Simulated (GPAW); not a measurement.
Computed results, one entry a study.

**Work function of 2H-MoS2 monolayer at several levels**

The cell holds 3 atoms: 2 S and 1 Mo. Cell: a = 3.184 Å, b = 3.184 Å, c = 21.129 Å, α = 90.0°, β = 90.0°, γ = 120.0°. Vacuum lies along c.

```
method                                                                           : GPAW, PAW setups; slab in vacuum (and 2 further levels or steps)
program                                                                          : GPAW 26.7.0
settings of one run                                                              : mode pw, cutoff 400 eV, PBE, k mesh (12, 12), fermi-dirac smearing, smearing width 0.05 eV, nbands 160, dipole on, probe 6.8 Å, vac 9 Å
cost                                                                             : 10 runs, 10 min in all on 1 thread of Arm Neoverse V2, shared host (the runs of this entry)
notes                                                                            : Work functions of a gapped slab move with the place of the Fermi level in the gap; over the runs without a planted fault the highest filled level on the mesh lies 5.86 (revPBE) to 6.35 eV (vdW-DF2) under the upper vacuum level. The layer’s cell and atoms come from the relaxation; spin-orbit coupling and temperature are left out.
work function, both faces (Fermi level placed in the gap by the smearing)        : 5.11 eV
ionisation energy from the upper face (highest filled level on the mesh)         : 5.96 eV
electron affinity from the upper face (lowest empty Kohn-Sham level on the mesh) : 4.30 eV
dipole along the normal                                                          : -1.9e-4 e Å
```

With plane waves and PBE the ionisation energy from the upper face is 5.96 eV and the Kohn-Sham electron affinity 4.30 eV. The levels nearest the Fermi level on the mesh lie 1.65 eV apart, so the slab is gapped there: the smearing puts the Fermi level inside the gap, and from either face the ionisation energy is the work function plus 0.85 eV. Both are Kohn-Sham levels on the mesh, and semilocal gaps are too small, so the affinity tends to come out too large and the ionisation energy too small.

[Logs are printed without paths, hosts, clocks, repeated set-up lines and the standing remarks that a program may print on its own settings, such as how far it seeks lower states.]

[Hosts, paths, dates, database ids (printed as entryN), source tags and the programs' standing remarks are cut or masked in the printed files.]
